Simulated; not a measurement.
# Simulated STM of Pd(110)-(1x2)-Cl, hollow site, part 3 of 4

Aim: Tersoff-Hamann images and vacuum spectra of Pd(110)-(1x2)-Cl, hollow site.

Plane-wave DFT, PBE-D3(BJ), built-in PAW (the session's first sound run).

So far, work function, upper face (eV): step 2 (relaxing the slab) 5.21.

## 3. Images and spectra (continued)

Level of this step: plane-wave DFT, PBE-D3(BJ), built-in PAW; Tersoff-Hamann images.

Band density in the ca plane at fractional y = 0.500, with atoms of Pd and Cl within 0.2 Å of it.

Ten steps, logarithmic in the rise over the least value, from '0' (0.0 Å⁻³) to '9' (2.0 Å⁻³), each cell a mean:
```
01222221101122110011222110000000000000000000
01122211222111112211111110000000000000000000
00111123565211135642111100000000000000000000
00011235897521357875311000000000000000000000
00001257999731479997421000000000000000000000
00001257999731479997421000000000000000000000
00011235897421357875311000000000000000000000
00111123554211135542111100000000000000000000
01122211222111112211111110000000000000000000
01222221101122110011222110000000000000000000
01223221000122110011222110000000000000000000
01122211111111111111211110000000000000000000
00122212343211134421101111100000000000000000
00111224676311367752002333210000000000000000
00011246898522589974124444310000000000000000
00001247999633699985225434320000000000000000
00011246898522589974124444310000000000000000
00111224676311367752102333210000000000000000
00122212343211134421111111100000000000000000
01122211111111111111221110000000000000000000
01223221000122110011222110000000000000000000
```
Columns run along c (16.0 Å, from fractional 0.29 to 0.98 of the cell), rows up along a (7.8 Å). Atoms in or near the plane, at fractional coordinates: Pd at (0.43, 0.25), Pd at (0.43, 0.75), Pd at (0.54, 0.25), Pd at (0.55, 0.75), Cl at (0.66, 0.25).

By hand: a state at energy E under a flat barrier decays with κ = 0.512 √(barrier in eV) Å⁻¹. For the window at +0.2 V the mean barrier is 5.22 − (+0.10) = 5.12 eV, so κ = 1.16 Å⁻¹ for states at the zone centre; the fit gives 1.29 Å⁻¹. It is larger, as for states with momentum along the surface, which decay faster.

Over the biases and setpoints the corrugation runs from 0.21 to 1.6 Å.

## 4. Another functional: hamiltonian.xc = "lda"

This step: plane-wave DFT, LDA, built-in PAW; Tersoff-Hamann images, but for the change named below.

The geometry is kept and the functional is LDA; other changes against the main runs: but for the change named below files and no dispersion term, which doesn't act on the electrons.

input.yaml

```yaml
crystal:
  lattice:
    - [7.78, 0.0, 0.0]
    - [0.0, 2.7506453788, 0.0]
    - [0.0, 0.0, 23.106176284]
  atoms:
    - { symbol: Pd, position: [0.0, 0.0, 0.3678670108] }
    - { symbol: Pd, position: [0.5, 0.0, 0.3678670108] }
    - { symbol: Pd, position: [0.25, 0.5, 0.4273888751] }
    - { symbol: Pd, position: [0.75, 0.5, 0.4273888751] }
    - { symbol: Pd, position: [-0.0066627579, 0.0, 0.4875197008] }
    - { symbol: Pd, position: [0.5066627579, 0.0, 0.4875197008] }
    - { symbol: Pd, position: [0.25, 0.5, 0.5437145513] }
    - { symbol: Pd, position: [0.75, 0.5, 0.5527409418] }
    - { symbol: Pd, position: [-0.0008807562, 0.0, 0.6083333407] }
    - { symbol: Pd, position: [0.5008807562, 0.0, 0.6083333407] }
    - { symbol: Cl, position: [0.25, 0.5, 0.6593099486] }
kpoints:
  mp_grid: { grid: [8, 22, 1] }
hamiltonian:
  xc: lda
scf:
  occupations: { method: fermi_dirac, width: 0.05 }
  convergence: { dr2_threshold: 1.0e-09 }
  n_extra_bands: 23
efield:
  axis: 3
  dipole_correction: true
  ramp_position: 0.97
  ramp_width: 0.06
output:
  band_densities: [{ e_range: [-0.7, 0] }, { e_range: [0, 0.7] }]
  write_potential: true
  write_density: true
  volumetric_format: npy
```

The run is started by

```bash
> dft run input.yaml --threads 4 --pin off --max-ram 6144MiB --backend cpu --events-out ev --progress --plain --runs-dir out
```

Numbers of over 12 decimals in the logs are rounded to 6 here.

What it wrote:

```text
[...]
Crystal: 11 atoms, lattice volume = 494.473 Å³
Basis set: ecut = 420 eV, 9687 PW (Γ)
Bands: 117, of which v1, the nominal top of the filled ones, is band 94 counted from 1 (93 counted from 0)
Symmetry: 4 space group operations
[...]
k-points: 60 of 176
[...]
SCF iter   1: F=—  HF=-69485.063680 eV  |F-HF|=—  |Δ(HF+E_count)|=         —  Δρ=1.16e-2  dr2=3.22e0  ethr=1.77e-3  p=-0.045 e·Å  D=-1.66e-2 V/Å  ΔV_dip=0.38 eV  dr2_dipole=8.70e-1  V_vac-E_F(+/−)=5.13/4.75 eV  ⟨swp⟩=8.1  Hψ=33090  notcnv=0  defer=385
[...]
SCF iter  15: F=-69484.914195 eV  HF=-69484.914195 eV  |F-HF|=3.42e-9  |Δ(HF+E_count)|=   1.02e-8  Δρ=2.48e-7  dr2=4.89e-10  ethr=1.00e-12  p=-0.041 e·Å  D=-1.50e-2 V/Å  ΔV_dip=0.35 eV  dr2_dipole=9.37e-12  V_vac-E_F(+/−)=5.55/5.21 eV  ⟨swp⟩=16.9  Hψ=31733  notcnv=0
SCF 1 converged in 15 iterations: F = -69484.914195 eV  dr2 = 4.89e-10
[...]
SCF converged after 15 iterations
Free energy (F): -69484.914195 eV
[...]
Internal energy: -69484.709031 eV  (E = F + TS)
E sigma→0 (E₀):  -69484.811613 eV
Entropy (-TS):   -0.205164 eV (-18.651 meV/atom)
Fermi energy:    2.469749 eV
Dipole field:    D = -0.015022 V/Å  (p = -0.041049 e·Å, saw-weighted, corrected)
Work function:   Φ+ = 5.5530 eV   Φ− = 5.2059 eV
[...]
--- Band table (eV; the first three rows and the last of 60) ---
  k-point 0: bands = [... 90 lower, 2.2580, 2.3290, 2.3389, 2.3544, 2.4337, 2.5254, 2.6736, 2.7235, ... 19 higher]
  k-point 1: bands = [... 90 lower, 2.1858, 2.2347, 2.2956, 2.3556, 2.4206, 2.5523, 2.6281, 2.7762, ... 19 higher]
  k-point 2: bands = [... 90 lower, 2.0600, 2.1214, 2.1774, 2.4411, 2.4924, 2.5169, 2.6323, 2.7149, ... 19 higher]
  k-point 59: bands = [... 90 lower, 2.5985, 2.6077, 2.6321, 2.6430, 5.0305, 5.0706, 5.0940, 5.1041, ... 19 higher]
--- Band densities, each state counted as filled ---
  window                                       electrons  max residual (eV)  cut levels
  e_range: [-0.7, 0]                           18.329545             3.9e-6           0
  e_range: [0, 0.7]                             5.931818             4.6e-4           0
```

Elapsed: 97 s, on 4 threads of Intel Xeon Platinum 8488C (Sapphire Rapids), shared host; peak memory 3.8 GiB; 6.4 min of CPU time.

This step gave:

```yaml
energy_at_zero_smearing: -69484.8116 eV
work_function_upper_face: 5.553 eV
work_function_lower_face: 5.206 eV
dipole_along_the_normal: -0.04105 e·Å
decay_constant_at_minus_0p7_v: 1.360 Å⁻¹
decay_constant_at_plus_0p7_v: 1.263 Å⁻¹
step_between_the_vacuum_levels: 0.3471 eV
```

Tip height over the top atom over a1 and a2. Constant current at the density 2.144e-05 e/Å^3, sample bias -0.7 V.

Values in Å, 12 rows by 16 columns, each cell a mean:
```
2.90 3.04 3.17 3.25 3.26 3.22 3.12 2.98 2.84 2.69 2.54 2.42 2.37 2.46 2.60 2.74
2.90 3.05 3.18 3.26 3.28 3.24 3.13 2.99 2.84 2.68 2.53 2.40 2.36 2.45 2.59 2.74
2.91 3.07 3.20 3.28 3.30 3.25 3.15 3.00 2.84 2.68 2.52 2.39 2.34 2.44 2.58 2.73
2.92 3.08 3.21 3.30 3.31 3.27 3.17 3.01 2.84 2.67 2.50 2.37 2.32 2.42 2.57 2.73
2.92 3.09 3.23 3.31 3.33 3.29 3.18 3.02 2.84 2.66 2.49 2.35 2.30 2.40 2.56 2.72
2.93 3.10 3.23 3.32 3.33 3.29 3.18 3.02 2.84 2.66 2.48 2.34 2.30 2.40 2.55 2.72
2.92 3.09 3.23 3.31 3.33 3.29 3.18 3.02 2.84 2.66 2.48 2.35 2.30 2.40 2.55 2.72
2.92 3.09 3.22 3.30 3.32 3.28 3.17 3.02 2.84 2.66 2.49 2.36 2.31 2.41 2.56 2.73
2.91 3.07 3.20 3.29 3.30 3.26 3.16 3.01 2.84 2.67 2.51 2.38 2.33 2.43 2.57 2.73
2.91 3.06 3.18 3.27 3.28 3.24 3.14 2.99 2.84 2.68 2.53 2.40 2.35 2.45 2.59 2.74
2.90 3.05 3.17 3.25 3.27 3.23 3.13 2.98 2.84 2.69 2.54 2.41 2.37 2.46 2.60 2.74
2.90 3.04 3.16 3.25 3.26 3.22 3.12 2.98 2.83 2.69 2.54 2.42 2.37 2.47 2.60 2.74
```
Columns: a1 from 0 to 0.963; rows upwards: a2 from 0 to 0.95.

Tip height over the top atom over a1 and a2. Constant current at the density 1.582e-05 e/Å^3, sample bias +0.7 V.

Values in Å, 12 rows by 16 columns, each cell a mean:
```
2.84 2.96 3.09 3.18 3.20 3.15 3.04 2.90 2.80 2.75 2.74 2.73 2.72 2.73 2.74 2.77
2.85 2.98 3.11 3.21 3.23 3.18 3.06 2.92 2.81 2.76 2.74 2.72 2.72 2.73 2.74 2.77
2.87 3.01 3.15 3.24 3.26 3.21 3.10 2.95 2.83 2.76 2.74 2.72 2.72 2.73 2.74 2.78
2.89 3.04 3.18 3.27 3.29 3.25 3.13 2.97 2.84 2.77 2.74 2.72 2.72 2.73 2.75 2.79
2.91 3.06 3.20 3.29 3.31 3.27 3.15 2.99 2.85 2.77 2.73 2.72 2.71 2.72 2.75 2.79
2.91 3.07 3.21 3.30 3.32 3.28 3.16 3.00 2.86 2.77 2.73 2.72 2.71 2.72 2.75 2.79
2.91 3.07 3.21 3.30 3.32 3.27 3.16 3.00 2.86 2.77 2.73 2.72 2.71 2.72 2.75 2.79
2.90 3.05 3.19 3.28 3.30 3.25 3.14 2.98 2.85 2.77 2.73 2.72 2.72 2.73 2.75 2.79
2.88 3.03 3.16 3.26 3.27 3.23 3.11 2.96 2.83 2.76 2.74 2.72 2.72 2.73 2.74 2.78
2.86 2.99 3.13 3.22 3.24 3.19 3.08 2.93 2.82 2.76 2.74 2.72 2.72 2.73 2.74 2.77
2.84 2.97 3.10 3.19 3.21 3.16 3.05 2.91 2.80 2.76 2.74 2.73 2.72 2.73 2.74 2.77
2.83 2.95 3.08 3.18 3.19 3.15 3.03 2.89 2.80 2.75 2.74 2.73 2.72 2.73 2.74 2.76
```
Columns: a1 from 0 to 0.963; rows upwards: a2 from 0 to 0.95.

The work function comes to 5.55 eV, +0.33 eV from the first level.

## 5. Another functional: hamiltonian.xc = "r2scan"

This step: plane-wave DFT, r2SCAN, built-in PAW; Tersoff-Hamann images, but for the change named below.

The geometry is kept and the functional is r2SCAN; other changes against the main runs: but for the change named below files, cutoff 420 → 500 and no dispersion term, which doesn't act on the electrons.

input.yaml: that of step 4 with these lines changed.

```diff
@@ -20,3 +20,3 @@
 hamiltonian:
-  xc: lda
+  xc: r2scan
 scf:
```

What it wrote:

```text
[...]
Crystal: 11 atoms, lattice volume = 494.473 Å³
Basis set: ecut = 500 eV, 12419 PW (Γ), exchange–correlation on 240×96×720 points (64 copies of the dense FFT grid, shifted against one another)
Bands: 117, of which v1, the nominal top of the filled ones, is band 94 counted from 1 (93 counted from 0)
Symmetry: 4 space group operations
[...]
k-points: 60 of 176
[...]
SCF iter   1: F=—  HF=-70937.182900 eV  |F-HF|=—  |Δ(HF+E_count)|=         —  Δρ=1.39e-2  dr2=2.62e0  dr2_τ=1.11e-1  ethr=1.77e-3  p=-0.045 e·Å  D=-1.66e-2 V/Å  ΔV_dip=0.38 eV  dr2_dipole=5.82e-1  V_vac-E_F(+/−)=5.29/4.90 eV  ⟨swp⟩=8.3  Hψ=33046  notcnv=0  defer=401
[...]
SCF iter  20: F=-70937.243095 eV  HF=-70937.243095 eV  |F-HF|=1.89e-10  |Δ(HF+E_count)|=  7.71e-10  Δρ=1.35e-7  dr2=2.79e-10  dr2_τ=7.08e-12  ethr=1.00e-12  p=-0.066 e·Å  D=-2.41e-2 V/Å  ΔV_dip=0.56 eV  dr2_dipole=1.63e-11  V_vac-E_F(+/−)=5.34/4.78 eV  ⟨swp⟩=5.7  Hψ=18718  notcnv=0
SCF 1 converged in 20 iterations: F = -70937.243095 eV  dr2 = 2.79e-10
[...]
SCF converged after 20 iterations
an eigenvalue changed by more than its tolerance at an iteration that met the thresholds in force, so the SCF went on 2 times, its first undamped step at iteration 17: the last check found none over its tolerance
Free energy (F): -70937.243095 eV
[...]
Internal energy: -70937.055763 eV  (E = F + TS)
E sigma→0 (E₀):  -70937.149429 eV
Entropy (-TS):   -0.187332 eV (-17.030 meV/atom)
Fermi energy:    2.729355 eV
Dipole field:    D = -0.024108 V/Å  (p = -0.065878 e·Å, saw-weighted, corrected)
Work function:   Φ+ = 5.3367 eV   Φ− = 4.7797 eV
[...]
--- Band table (eV; the first three rows and the last of 60) ---
  k-point 0: bands = [... 90 lower, 2.5170, 2.5285, 2.5926, 2.6603, 2.6893, 2.7597, 2.9391, 3.1339, ... 19 higher]
  k-point 1: bands = [... 90 lower, 2.4398, 2.4513, 2.5423, 2.6044, 2.6805, 2.8577, 2.8983, 3.0225, ... 19 higher]
  k-point 2: bands = [... 90 lower, 2.2921, 2.3428, 2.3824, 2.7106, 2.7646, 2.7729, 2.9217, 3.0579, ... 19 higher]
  k-point 59: bands = [... 90 lower, 2.8582, 2.8705, 2.8932, 2.9028, 5.6080, 5.6596, 5.6721, 5.6849, ... 19 higher]
--- Band densities, each state counted as filled ---
  window                                       electrons  max residual (eV)  cut levels
  e_range: [-0.7, 0]                           17.943182             2.5e-6           0
  e_range: [0, 0.7]                             5.534091             4.3e-4           0
```

Elapsed: 4 min, on 4 threads; peak memory 5.5 GiB.

Numbers from this step:

```
energy at zero smearing        : -70937.1494 eV
work function, upper face      : 5.337 eV
work function, lower face      : 4.780 eV
dipole along the normal        : -0.06588 e·Å
decay constant at -0.7 V       : 1.352 Å⁻¹
decay constant at +0.7 V       : 1.262 Å⁻¹
step between the vacuum levels : 0.5570 eV
```

Tip height over the top atom over a1 and a2. Constant current at the density 1.665e-05 e/Å^3, sample bias -0.7 V.

Ten even steps from '0' (2.40 Å) to '9' (3.32 Å):
```
566788899888766543321100112334
566788999988766543321100112334
566788999988766543321100112334
566788999988766543321000012334
567788999988776543321000012334
567789999998776543221000012234
567789999998776543221000012234
567889999998876543221000012234
567889999998876543211000011234
567889999998876543211000011234
567889999998876543211000011234
567889999998876543211000011234
567889999998876543211000011234
567889999998876543211000011234
567889999998876543211000011234
567889999998876543221000012234
567789999998776543221000012234
567789999998776543221000012234
567788999988776543321000012334
566788999988766543321000012334
566788999988766543321100112334
566788999988766543321100112334
566788899888766543321100112334
566788899888766543321100112334
```
Columns: a1 from 0 to 0.967; rows upwards: a2 from 0 to 0.958.

Tip height over the top atom over a1 and a2. Constant current at the density 1.283e-05 e/Å^3, sample bias +0.7 V.

Ten even steps from '0' (2.64 Å) to '9' (3.35 Å):
```
124567888876542110000000000001
124567888876542110000000000001
134567888876543110000000000001
234577888877543210000000000001
234678899887643210000000000001
235678999987653210000000000001
235678999987653210000000000001
245678999987654210000000000001
245688999988654210000000000001
245789999998754210000000000001
245789999998754210000000000001
245789999998754210000000000001
245789999998754210000000000001
245789999998754210000000000001
245688999988654210000000000001
245678999987654210000000000001
235678999987653210000000000001
235678999987653210000000000001
234678899887643210000000000001
234577888877543210000000000001
134567888876543110000000000001
124567888876542110000000000001
124567888876542110000000000001
124567888876542110000000000001
```
Columns: a1 from 0 to 0.967; rows upwards: a2 from 0 to 0.958.

The work function comes to 5.34 eV, +0.11 eV from the first level.

(Continued in part 4 of 4.)

[Logs are printed without paths, hosts, clocks, repeated set-up lines and the standing remarks that a program may print on its own settings, such as how far it seeks lower states.]

[Hosts, paths, dates, database ids (printed as entryN), source tags and the programs' standing remarks are cut or masked in the printed files.]
